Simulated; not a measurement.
## 1T-MnCl2 under 1T-ZrS2, AA: dipole of the cell against applied field, fitted and tested on a withheld row

System: 1T-MnCl2 under 1T-ZrS2, AA, 2 Cl, 1 Mn, 2 S and 1 Zr in the cell. Cell as run: a = 3.649, b = 3.649, c = 26.670 Å, angles 90.0, 90.0, 120.0°, 6 atoms. From the study “Stack of 1T-MnCl2 under 1T-ZrS2, unshifted in a perpendicular field”.

Method: plane-wave DFT, PBE-D3(BJ), built-in PAW; response to a field along the normal, atoms held. Semilocal functionals give gaps that are too small, and excitons are not included. Spin-orbit coupling is left out.

Results; the value marked ? is withheld:

```
applied field (V/Å)  dipole of the cell (e·Å)
               -0.2                   -0.1174
               -0.1                         ?
                  0                   -0.0054
                0.1                    0.0505
                0.2                    0.1062
               0.35                    0.1899
```

Q: Fit the rows given and predict the dipole of the cell at applied field = -0.1 V/Å.

**Law.** In a weak field the induced dipole is proportional to the field, so the points should lie on a straight line whose intercept is the permanent dipole. In symbols, p = c0 + c1 F, with dipole of the cell in e·Å.

**Fit.** Least squares on 5 rows: the means are 0.09 for F and 0.04476 for the value; the sums about the means are Sxx = 0.172 and Sxy = 0.096093. So c1 = Sxy/Sxx = 0.55868 and c0 = 0.04476 − c1 × 0.09 = -0.0055212.

```
applied field (V/Å)  computed       fit  computed − fit
               -0.2   -0.1174  -0.11726        -0.00014
                  0   -0.0054  -0.00552         0.00012
                0.1    0.0505   0.05035         0.00015
                0.2    0.1062   0.10621        -0.00001
               0.35    0.1899   0.19002        -0.00012
```

The slope, 0.559 e Å²/V, is the response of the cell; times 14.40 eV Å it is a polarisability volume α of 8.04 Å³. Over the cell's area of 11.53 Å², 4πα/A = 8.77 Å, which in a slab model is d (1 − 1/ε).

**Prediction.** At applied field = -0.1 V/Å the law predicts -0.06139 e·Å. The computed value is -0.0613 e·Å, 0.00009 above the prediction (0.1 % of it). The row lies between fitted rows, so this is an interpolation. The miss is smaller than the rms residual of the fit, 0.00012.

Wall times in the study that this comes from, which may hold more runs than are used here (PBE-D3(BJ), spin-polarised, ZrMnS2Cl2, 6 atoms, k-mesh 18×18×1, cutoff 420 eV), all on 4 threads of Arm Neoverse V2, shared host:

| run | runs | wall time |
| --- | --- | --- |
| SCF, bands and DOS | 2 | 57 to 62 s each |
| SCF and bands | 4 | 48 to 49 s each |

[Logs are printed without paths, hosts, clocks, repeated set-up lines and the standing remarks that a program may print on its own settings, such as how far it seeks lower states.]

[Hosts, paths, dates, database ids (printed as entryN), source tags and the programs' standing remarks are cut or masked in the printed files.]

[Maps of the electrostatic potential energy from the program leave out the sawtooth potential of an applied field or a dipole correction, so their vacuum need not be flat; planar profiles and work functions include it.]
